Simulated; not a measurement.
## Gaps and decay in BaTiO3/SrTiO3 stacks

Aim: gap, minibands and decay constants of BaTiO3/SrTiO3 superlattices of several periods. The crystals are BaTiO3 perovskite(001) and SrTiO3 perovskite(001), on a common net of side 4.03 Å (+0.0 % and +2.3 % against typed lattice constants near PBE's). Layer spacings come from each crystal relaxed along the normal on that net, and the joins take the mean spacing. The stacks are then relaxed. The first steps treat the bulk crystals alone.

Calculated with an electronic-structure code; PBE DFT, plane waves, PAW files, in the first sound run; inputs show where later runs differ.

## 1. The structure

It takes space group Pm-3m (No. 221, cubic). The conventional cell has a = 4.030 Å, b = 4.030 Å, c = 4.030 Å, α = 90.00°, β = 90.00°, γ = 90.00°. O has 2 Ti at 2.02 Å and 4 Ba at 2.85 Å nearest. Nearest to Ba lie 12 O at 2.85 Å. Ti has 6 O at 2.02 Å nearest. Farther neighbours and most contacts between anions are not listed.

## 2. Relaxing along the normal, strain 0, crystal BaTiO3 perovskite(001)

The crystal is held to the common net and relaxed along the normal.

input.yaml

```yaml
crystal:
  lattice:
    - [4.03, 0.0, 0.0]
    - [0.0, 4.03, 0.0]
    - [0.0, 0.0, 4.03]
  atoms:
    - { symbol: O, position: [0.5, 0.5, 0.0] }
    - { symbol: Ba, position: [0.0, 0.0, 0.0] }
    - { symbol: O, position: [0.5, 0.0, 0.5] }
    - { symbol: O, position: [0.0, 0.5, 0.5] }
    - { symbol: Ti, position: [0.5, 0.5, 0.5] }
kpoints:
  mp_grid: { grid: [6, 6, 6] }
scf:
  occupations: { method: fixed }
  max_iter: 120
hamiltonian:
  xc: pbe
output: {}
relax:
  f_tol: 0.01
  max_steps: 40
  cell: { fix: [a, b, angles] }
```

Launch:

```sh
> dft run input.yaml --threads 8 --pin off --max-ram 20480MiB --backend cpu --events-out ev --progress --plain --runs-dir out
```

Numbers of over 12 decimals in the logs are rounded to 6 here.

Output:

```text
Warning: crystal.symmetry: narrowed to the stabiliser of the fixed cell quantities (relax.cell.fix) — unitary ops 48 → 16. The narrowing is safe, since a smaller group never makes results wrong: the run goes on under it, on as many k-points as the starting group would need, or more. Excluded: 32 operations that would move a fixed cell quantity at a test strain (relax.cell.fix fixes a, b, alpha, beta, gamma). The cell can leave their symmetry as it relaxes.
Engine: dft, x86_64-unknown-linux-gnu
Pseudopotentials: kind: paw
Pseudopotential: O, paw, valence charge 6, recommended cutoff 420 eV (normal), O.paw
Pseudopotential: Ba, paw, valence charge 10, recommended cutoff 420 eV (normal), Ba.paw
Pseudopotential: Ti, paw, valence charge 12, recommended cutoff 420 eV (normal), Ti.paw
Functional definition: PBE
  parameter kappa = 0.804
  parameter beta = 0.066725
  exchange = pbe_x(kappa = kappa, mu = beta*pi^2/3)
  correlation = pbe_c(beta = beta)
Crystal: 5 atoms, lattice volume = 65.451 Å³
Basis set: ecut = 420 eV, 1309 PW (Γ), exchange–correlation on 54×54×54 points (8 copies of the dense FFT grid, shifted against one another)
Bands: 25, of which v1, the nominal top of the filled ones, is band 20 counted from 1 (19 counted from 0)
Symmetry: 16 space group operations
k-points: 40 of 216
Non-local potential: O, projectors of the file, l = 0: 2, l = 1: 2, l = 2: 1
Non-local potential: Ba, projectors of the file, l = 0: 3, l = 1: 2, l = 2: 2, l = 3: 2
Non-local potential: Ti, projectors of the file, l = 0: 3, l = 1: 2, l = 2: 3, l = 3: 1
PAW form: soft (Blöchl's): semilocal exchange-correlation on the pseudo side does not see the compensation charge
PAW one-centre angular grid: O, 110 points (default); XC on 64 Gauss nodes
PAW one-centre angular grid: Ba, 194 points (default); XC on 64 Gauss nodes
PAW one-centre angular grid: Ti, 590 points (default); XC on 64 Gauss nodes
Initial density: superposition of atomic densities (neutral atoms: chi_scale 0, normalization atom), corrected by the library's trained network
Initial wavefunctions: pseudopotential atomic-orbital guess
Functional: x = pbe(κ = 0.804, μ = 0.219515), c = pbe(β = 0.066725)
SCF iter   1: F=—  HF=-10159.563918 eV  |F-HF|=—  |Δ(HF+E_count)|=         —  Δρ=1.46e-3  dr2=7.25e-4  ethr=1.77e-3  ⟨swp⟩=4.3  Hψ=4214  notcnv=0  defer=71
preconditioner: auto → Resta (q_TF=auto, 2.513 Å⁻¹)  ε∞=5.9  [insulator: Δε(μ)=1.752 eV  Ē_g=11.693 eV  n_scr=18 (ndim 8)  ℏωp=26.0 eV  f_vac=0.000  ε∞_Penn≈5.9]
SCF iter   2: F=—  HF=-10159.564170 eV  |F-HF|=—  |Δ(HF+E_count)|=   2.52e-4  Δρ=8.59e-4  dr2=2.77e-4  ethr=1.81e-6  ⟨swp⟩=2.0  Hψ=2210  notcnv=0  defer=110
SCF iter   3: F=—  HF=-10159.564220 eV  |F-HF|=—  |Δ(HF+E_count)|=   5.04e-5  Δρ=4.31e-4  dr2=4.67e-5  ethr=6.94e-7  ⟨swp⟩=2.0  Hψ=1421  notcnv=0  defer=110
SCF iter   4: F=—  HF=-10159.563491 eV  |F-HF|=—  |Δ(HF+E_count)|=   7.29e-4  Δρ=1.71e-4  dr2=1.01e-5  ethr=1.17e-7  ⟨swp⟩=2.6  Hψ=1811  notcnv=0  defer=79
SCF iter   5: F=—  HF=-10159.563499 eV  |F-HF|=—  |Δ(HF+E_count)|=   7.66e-6  Δρ=3.09e-5  dr2=6.41e-7  ethr=2.52e-8  ⟨swp⟩=2.1  Hψ=1382  notcnv=0  defer=80
SCF iter   6: F=-10159.563499 eV  HF=-10159.563499 eV  |F-HF|=4.01e-8  |Δ(HF+E_count)|=   2.83e-7  Δρ=1.08e-5  dr2=6.36e-8  ethr=2.50e-10  ⟨swp⟩=3.7  Hψ=4444  notcnv=0
SCF 1 converged in 6 iterations: F = -10159.563499 eV  dr2 = 6.36e-8
  greatest PAW one-centre occupation: 0.999 electrons in one spin orbital (limit 2), on the Ti atom at site 4 (counted from 0), in its partial waves of l = 0
relax step   1: F+E_penalty+E_count = -10159.56349927 eV  Δ(F+E_penalty+E_count) = +0.000e0 eV  max|allowed force component| = 3.818e-29 eV/Å  Δτ_max = 0.0000 Å  P = -1.282 GPa  Ω = 65.451 Å³  fix = [a, b, alpha, beta, gamma]  reactions: a -1.282, b -1.282 GPa  (6 SCF iters, dr2 threshold 1.00e-7 eV, accepted)
Crystal: 5 atoms, lattice volume = 65.260 Å³
Initial density: handed on by an earlier stage of this run
Initial wavefunctions: those handed on with the density
iter 1 solved again at ethr=2.80e-7 eV; its pass at ethr=3.10e-3 eV (dr2=1.12e-4 eV) is discarded
SCF iter   1: F=—  HF=-10159.565984 eV  |F-HF|=—  |Δ(HF+E_count)|=         —  Δρ=5.10e-4  dr2=1.34e-4  ethr=2.80e-7  ⟨swp⟩=2.1  Hψ=4505  notcnv=0  defer=97
preconditioner: auto → Resta (q_TF=auto, 2.515 Å⁻¹)  ε∞=5.9  [insulator: Δε(μ)=1.770 eV  Ē_g=11.732 eV  n_scr=18 (ndim 8)  ℏωp=26.0 eV  f_vac=0.000  ε∞_Penn≈5.9]
SCF iter   2: F=—  HF=-10159.565186 eV  |F-HF|=—  |Δ(HF+E_count)|=   7.98e-4  Δρ=3.01e-4  dr2=5.76e-5  ethr=2.80e-7  ⟨swp⟩=2.0  Hψ=1552  notcnv=0  defer=107
SCF iter   3: F=—  HF=-10159.565178 eV  |F-HF|=—  |Δ(HF+E_count)|=   8.16e-6  Δρ=1.48e-4  dr2=1.46e-5  ethr=1.44e-7  ⟨swp⟩=2.4  Hψ=1421  notcnv=0  defer=97
SCF iter   4: F=—  HF=-10159.565175 eV  |F-HF|=—  |Δ(HF+E_count)|=   2.37e-6  Δρ=6.50e-5  dr2=3.05e-6  ethr=3.64e-8  ⟨swp⟩=1.4  Hψ=1197  notcnv=0  defer=97
SCF iter   5: F=-10159.565175 eV  HF=-10159.565175 eV  |F-HF|=1.09e-7  |Δ(HF+E_count)|=   5.06e-7  Δρ=1.55e-5  dr2=2.69e-7  ethr=1.25e-9  ⟨swp⟩=3.7  Hψ=4137  notcnv=0
SCF 2 converged in 5 iterations: F = -10159.565175 eV  dr2 = 2.69e-7
relax step   2: F+E_penalty+E_count = -10159.56517466 eV  Δ(F+E_penalty+E_count) = -1.675e-3 eV  max|allowed force component| = 2.067e-29 eV/Å  Δτ_max = 0.0000 Å  P = -0.802 GPa  Ω = 65.260 Å³  energy of the carried Pulay correction = +6.450e-4 eV  fix = [a, b, alpha, beta, gamma]  reactions: a -0.979, b -0.979 GPa  (5 SCF iters, dr2 threshold 5.00e-7 eV, accepted)
Crystal: 5 atoms, lattice volume = 65.158 Å³
iter 1 solved again at ethr=1.04e-7 eV; its pass at ethr=3.10e-3 eV (dr2=4.14e-5 eV) is discarded
SCF iter   1: F=—  HF=-10159.566450 eV  |F-HF|=—  |Δ(HF+E_count)|=         —  Δρ=2.93e-4  dr2=4.70e-5  ethr=1.04e-7  ⟨swp⟩=2.2  Hψ=4384  notcnv=0  defer=75
automatic band count: iteration 1 solves 24 bands in place of 25: the levels show a gap, and the empty bands left out lie too high to hold charge; the band table lists the bands solved (type scf.n_extra_bands for more)
preconditioner: auto → Resta (q_TF=auto, 2.515 Å⁻¹)  ε∞=6.4  [insulator: Δε(μ)=1.769 eV  Ē_g=11.201 eV  n_scr=18 (ndim 8)  ℏωp=26.0 eV  f_vac=0.000  ε∞_Penn≈6.4]
SCF iter   2: F=—  HF=-10159.565668 eV  |F-HF|=—  |Δ(HF+E_count)|=   7.82e-4  Δρ=1.79e-4  dr2=2.10e-5  ethr=1.04e-7  ⟨swp⟩=2.0  Hψ=1595  notcnv=0  defer=75
SCF iter   3: F=—  HF=-10159.565665 eV  |F-HF|=—  |Δ(HF+E_count)|=   2.90e-6  Δρ=8.55e-5  dr2=5.25e-6  ethr=5.25e-8  ⟨swp⟩=2.5  Hψ=1515  notcnv=0  defer=75
SCF iter   4: F=—  HF=-10159.565664 eV  |F-HF|=—  |Δ(HF+E_count)|=   8.39e-7  Δρ=3.40e-5  dr2=9.94e-7  ethr=1.31e-8  ⟨swp⟩=2.0  Hψ=1620  notcnv=0  defer=75
SCF iter   5: F=-10159.565664 eV  HF=-10159.565664 eV  |F-HF|=1.30e-8  |Δ(HF+E_count)|=   1.35e-7  Δρ=8.61e-6  dr2=6.99e-8  ethr=1.25e-9  ⟨swp⟩=4.6  Hψ=3535  notcnv=0
SCF 3 converged in 5 iterations: F = -10159.565664 eV  dr2 = 6.99e-8
relax step   3: F+E_penalty+E_count = -10159.56566395 eV  Δ(F+E_penalty+E_count) = -4.893e-4 eV  max|allowed force component| = 1.152e-29 eV/Å  Δτ_max = 0.0000 Å  P = -0.538 GPa  Ω = 65.158 Å³  energy of the carried Pulay correction = +9.940e-4 eV  fix = [a, b, alpha, beta, gamma]  reactions: a -0.813, b -0.813 GPa  (5 SCF iters, dr2 threshold 5.00e-7 eV, accepted)
Initial wavefunctions: pseudopotential atomic-orbital guess (no wavefunctions were taken with the density)
iter 1 solved again at ethr=8.32e-9 eV; its pass at ethr=3.10e-3 eV (dr2=3.33e-6 eV) is discarded
SCF iter   1: F=—  HF=-10159.565655 eV  |F-HF|=—  |Δ(HF+E_count)|=         —  Δρ=4.59e-5  dr2=4.74e-7  ethr=8.32e-9  ⟨swp⟩=3.8  Hψ=7216  notcnv=0  defer=114
preconditioner: auto → Resta (q_TF=auto, 2.515 Å⁻¹)  ε∞=5.9  [insulator: Δε(μ)=1.767 eV  Ē_g=11.740 eV  n_scr=18 (ndim 8)  ℏωp=26.0 eV  f_vac=0.000  ε∞_Penn≈5.9]
SCF iter   2: F=—  HF=-10159.564881 eV  |F-HF|=—  |Δ(HF+E_count)|=   7.74e-4  Δρ=3.14e-5  dr2=4.11e-7  ethr=1.18e-9  ⟨swp⟩=2.9  Hψ=1862  notcnv=0  defer=116
SCF iter   3: F=—  HF=-10159.564881 eV  |F-HF|=—  |Δ(HF+E_count)|=   6.67e-9  Δρ=1.57e-5  dr2=4.05e-8  ethr=1.03e-9  ⟨swp⟩=2.4  Hψ=1421  notcnv=0  defer=116
SCF iter   4: F=—  HF=-10159.564881 eV  |F-HF|=—  |Δ(HF+E_count)|=   6.03e-8  Δρ=6.65e-6  dr2=1.22e-8  ethr=1.01e-10  ⟨swp⟩=2.1  Hψ=1606  notcnv=0  defer=116
SCF iter   5: F=—  HF=-10159.564881 eV  |F-HF|=—  |Δ(HF+E_count)|=   1.34e-8  Δρ=9.51e-7  dr2=8.59e-10  ethr=3.05e-11  ⟨swp⟩=2.4  Hψ=1567  notcnv=0  defer=116
SCF iter   6: F=—  HF=-10159.564881 eV  |F-HF|=—  |Δ(HF+E_count)|=  2.71e-10  Δρ=7.21e-7  dr2=2.43e-10  ethr=2.15e-12  ⟨swp⟩=2.0  Hψ=1646  notcnv=0  defer=116
SCF iter   7: F=-10159.564881 eV  HF=-10159.564881 eV  |F-HF|=2.91e-11  |Δ(HF+E_count)|=  2.55e-11  Δρ=3.14e-7  dr2=4.92e-11  ethr=1.00e-12  ⟨swp⟩=4.1  Hψ=4246  notcnv=0
SCF 4 converged in 7 iterations: F = -10159.564881 eV  dr2 = 4.92e-11
relax step   4: F+E_penalty+E_count = -10159.56488120 eV  Δ(F+E_penalty+E_count) = +7.827e-4 eV  max|allowed force component| = 3.881e-29 eV/Å  Δτ_max = 0.0000 Å  P = -0.564 GPa  Ω = 65.158 Å³  fix = [a, b, alpha, beta, gamma]  reactions: a -0.829, b -0.829 GPa  stress off target by 3.33e-2 GPa on what of the cell is left free  SCF on the basis re-selected at this cell (its energy is not comparable with the rows above)  (7 SCF iters)
basis re-selected at this cell: Δ(F+E_penalty+E_count) = +7.827e-4 eV, ΔP = -0.025 GPa vs the last step (what re-selecting the basis moved, of the pressure what is left beyond the Pulay correction that the steps carried, after the strain that the cell walked since its last selection, with what the two solves' SCF thresholds leave and, on support functions, any second-order correction that the steps lacked; it is no m [...]
SCF converged after 7 iterations
Free energy (F): -10159.564881 eV
Harris-Foulkes:  -10159.564881 eV  (|F-HF|=2.91e-11)
Internal energy: -10159.564881 eV  (E = F + TS)
E sigma→0 (E₀):  -10159.564881 eV
Fermi energy:    10.082111 eV
--- Per-component energies (eV) ---
  E_band       = -149.452998
  E_kinetic    = 968.088913
  E_local      = -2113.032988  (includes V_loc(G=0)·N_el)
  E_nonlocal   = 203.287276
  E_hartree    = 823.082610
  E_xc         = -491.024129
  E_vxc        = -545.533158  (∫ρ·V_xc dr)
  E_paw        = -6744.169014  (= ΣΔE_a)
  E_vpaw       = -308.435676  (= ΣTr[D̂ρ^β])
  E_aug_tail   = 0.007381  (compensation charges beyond the density's cutoff)
  E_ewald      = -2805.804930
  E_smearing   = -0.000000  (= −TS)
  E_closure    = -0.000000  (closes the sum)
  Σ components = -10159.564881   (vs F -10159.564881, Δ=0.00e0)
--- Forces (eV/Å), atoms counted from 1 ---
  atom   1  O      0.00000000    -0.00000000     0.00000000
  atom   2  Ba    -0.00000000     0.00000000     0.00000000
  atom   3  O      0.00000000    -0.00000000     0.00000000
  atom   4  O      0.00000000    -0.00000000     0.00000000
  atom   5  Ti     0.00000000    -0.00000000     0.00000000
  max |Σ_I F_I| component: 8.99e-29 eV/Å
--- Stress (GPa, compression-positive) ---
       -0.828826       0.000000       0.000000
        0.000000      -0.828826       0.000000
        0.000000       0.000000      -0.033297
  P = ⅓ Tr σ = -0.5636 GPa (-5.636 kbar)
--- Relaxed structure (3 steps of the walk, 3 accepted, 1 SCFs on fresh bases) ---
  F+E_penalty+E_count = -10159.56488120 eV   max|allowed force component| = 3.881e-29 eV/Å   (the final SCF, on the basis selected at the relaxed cell)
  cell:  # Å, volume = 65.1576 Å³
    - [4.03, 0.0, 0.0]
    - [0.0, 4.03, 0.0]
    - [0.0, 0.0, 4.011948]
  atoms:
    - { symbol: O, position: [0.5, 0.5, 0.0] }
    - { symbol: Ba, position: [0, 0, 0.0] }
    - { symbol: O, position: [0.5, 0, 0.5] }
    - { symbol: O, position: [0, 0.5, 0.5] }
    - { symbol: Ti, position: [0.5, 0.5, 0.5] }
```

Wall time 3.8 s (8 threads of Intel Xeon at 2.70GHz, shared host); peak memory 0.52 GiB.

Step by step:

| step | energy less that of the first step (eV) | largest force component (eV/Å) | pressure (GPa) | volume (Å³) |
| --- | --- | --- | --- | --- |
| 1 | 0.0000 | 0.0000 | -1.28 | 65.45 |
| 2 | -0.0017 | 0.0000 | -0.80 | 65.26 |
| 3 | -0.0022 | 0.0000 | -0.54 | 65.16 |
| 4* | -0.0014 | 0.0000 | -0.56 | 65.16 |

Relaxation steps marked * repeat the geometry before them on a plane-wave basis chosen anew for their cell, so energy and pressure can jump there.

| cell as run | before | after | change |
| --- | --- | --- | --- |
| a (Å) | 4.030 | 4.030 | +0.0 % |
| b (Å) | 4.030 | 4.030 | +0.0 % |
| c (Å) | 4.030 | 4.012 | -0.4 % |
| volume (Å³/atom) | 13.09 | 13.03 | -0.4 % |

Final coordinates:

```xyz
5
Lattice="4.0300 0.0000 0.0000 0.0000 4.0300 0.0000 0.0000 0.0000 4.0119" Properties=species:S:1:pos:R:3 pbc="T T T"
O     2.0150    2.0150    0.0000
Ba    0.0000    0.0000    0.0000
O     2.0150    0.0000    2.0060
O     0.0000    2.0150    2.0060
Ti    2.0150    2.0150    2.0060
```

This step gave:

* free energy: -10159.5649 eV
* Fermi energy: 10.08 eV
* pressure: -0.5636 GPa

The cell shrank by 0.4 % in volume.

## 3. Band edges, strain 0, crystal BaTiO3 perovskite(001)

The band edges of this cell are searched, off the mesh as well.

Changes to input.yaml since step 2:

```diff
@@ -4,3 +4,3 @@
     - [0.0, 4.03, 0.0]
-    - [0.0, 0.0, 4.03]
+    - [0.0, 0.0, 4.0119476367]
   atoms:
@@ -13,2 +13,3 @@
   mp_grid: { grid: [6, 6, 6] }
+  band_path: { path: [VBM, CBM], npoints: 24 }
 scf:
@@ -18,6 +19,7 @@
   xc: pbe
-output: {}
-relax:
-  f_tol: 0.01
-  max_steps: 40
-  cell: { fix: [a, b, angles] }
+output:
+  eigenvalues: true
+checkpoint:
+  write: BaTiO3.run
+  compress: false
+  write_wavefunctions: false
```

Output:

```text
[...]
Crystal: 5 atoms, lattice volume = 65.158 Å³
Basis set: ecut = 420 eV, 1309 PW (Γ)
Bands: 25, of which v1, the nominal top of the filled ones, is band 20 counted from 1 (19 counted from 0)
Symmetry: 16 space group operations
[...]
k-points: 40 of 216
[...]
SCF iter   1: F=—  HF=-10159.565141 eV  |F-HF|=—  |Δ(HF+E_count)|=         —  Δρ=1.47e-3  dr2=7.17e-4  ethr=1.77e-3  ⟨swp⟩=4.3  Hψ=4214  notcnv=0  defer=75
[...]
SCF iter   6: F=-10159.565505 eV  HF=-10159.565505 eV  |F-HF|=8.00e-9  |Δ(HF+E_count)|=   4.30e-7  Δρ=7.07e-6  dr2=2.66e-8  ethr=2.50e-10  ⟨swp⟩=7.8  Hψ=5053  notcnv=0
SCF 1 converged in 6 iterations: F = -10159.565505 eV  dr2 = 2.66e-8
[...]
NSCF: frozen V_eff on 40 k-points
[...]
SCF converged after 6 iterations
Free energy (F): -10159.565505 eV
[...]
Internal energy: -10159.565505 eV  (E = F + TS)
E sigma→0 (E₀):  -10159.565505 eV
Fermi energy:    10.082251 eV
[...]
--- Band table (eV; the first three rows and the last of 40) ---
  k-point 0: bands = [... 16 lower, 9.0055, 9.9548, 9.9548, 9.9595, 11.8488, 11.8565, 11.8565, 13.9213, ... 1 higher]
  k-point 1: bands = [... 16 lower, 8.7951, 9.3479, 9.7749, 9.7749, 11.8794, 12.3624, 12.3624, 13.9224, ... 1 higher]
  k-point 2: bands = [... 16 lower, 8.4282, 8.5265, 9.5124, 9.5124, 11.9423, 13.1830, 13.1830, 13.9246, ... 1 higher]
  k-point 39: bands = [... 16 lower, 7.7628, 10.0718, 10.0823, 10.0823, 14.1726, 14.1934, 14.1934, 16.8271, ... 1 higher]
```

Run time: 3 s. Hardware: 8 threads; peak memory 0.47 GiB; 16 s of CPU time.

Reading the cycles: dr2 is the Hartree energy of the density residual (eV), the measure of convergence; HF is the Harris–Foulkes estimate of the energy, which meets the free energy F at convergence.

Numbers from this step:

| Quantity | Value |
| --- | --- |
| free energy | -10159.5655 eV |
| gap on the k-mesh | 1.767 eV |
| gap on path | 1.767 eV, by band count; negative where bands overlap |
| edge places on path | 0, 1.352 1/A along the path |

Electronic bands along the path, in eV, zero at the Fermi level (highest filled level under fixed occupations); v1 is the highest filled band, c1 the lowest empty one:

| point | v4 | v3 | v2 | v1 | c1 | c2 | c3 | c4 |
| --- | --- | --- | --- | --- | --- | --- | --- | --- |
| VBM | -2.32 | -0.01 | 0.00 | 0.00 | 4.09 | 4.11 | 4.11 | 6.74 |
| halfway | -2.27 | -0.69 | -0.67 | -0.57 | 3.12 | 3.14 | 3.15 | 5.77 |
| CBM | -1.08 | -0.13 | -0.13 | -0.12 | 1.77 | 1.77 | 1.77 | 3.84 |

The searched edges give 1.77 eV, as on the mesh.

(Part 1 of 7 ends here.)

[Logs are printed without paths, hosts, clocks, repeated set-up lines and the standing remarks that a program may print on its own settings, such as how far it seeks lower states.]

[Hosts, paths, dates, database ids (printed as entryN), source tags and the programs' standing remarks are cut or masked in the printed files.]
